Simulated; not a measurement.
# Calculated records

```json
{"subject": "Work function of Pb(110): what the settings cost and change", "lattice_ang": [[4.95, 0.0, 0.0], [0.0, 3.5002, 0.0], [0.0, 0.0, 28.5005]], "atoms": [["Pb", 0.0, 0.0, 0.3158], ["Pb", 0.5, 0.5, 0.3772], ["Pb", 0.0, 0.0, 0.4386], ["Pb", 0.5, 0.5, 0.5], ["Pb", 0.0, 0.0, 0.5614], ["Pb", 0.5, 0.5, 0.6228], ["Pb", 0.0, 0.0, 0.6842]], "method": "plane-wave DFT, PBE, built-in PAW (and 7 further levels or steps)", "program": "unnamed code", "settings_of_one_run": "metal Pb, face 110, setting PBE, built-in PAW (420 eV)", "cost": "11 runs, 60 min in all on 2 threads of Arm Neoverse N1, shared host (the runs of this entry)", "notes": "The program’s warnings: xc potential rough in thin density. The ladder’s slabs use the tabulated experimental lattice constant (two decimals; a low-temperature value for the alkali metals).", "results": {"work_function_pbe_dft_paw_420_ev": "3.700 eV", "work_function_lda_dft_paw_420_ev": "4.003 eV", "work_function_rpbe_dft_paw_420_ev": "3.561 eV", "work_function_r2scan_dft_paw_500_ev": "3.758 eV", "work_function_lda_norm_conserving_762_ev": "4.007 eV", "work_function_pbe_all_layers_relaxed": "3.730 eV", "work_function_pbe_with_spin_orbit_coupling_420_ev": "3.721 eV"}}
```

[Logs are printed without paths, hosts, clocks, repeated set-up lines and the standing remarks that a program may print on its own settings, such as how far it seeks lower states.]

[Hosts, paths, dates, database ids (printed as entryN), source tags and the programs' standing remarks are cut or masked in the printed files.]

[Maps of the electrostatic potential energy from the program leave out the sawtooth potential of an applied field or a dipole correction, so their vacuum need not be flat; planar profiles and work functions include it.]
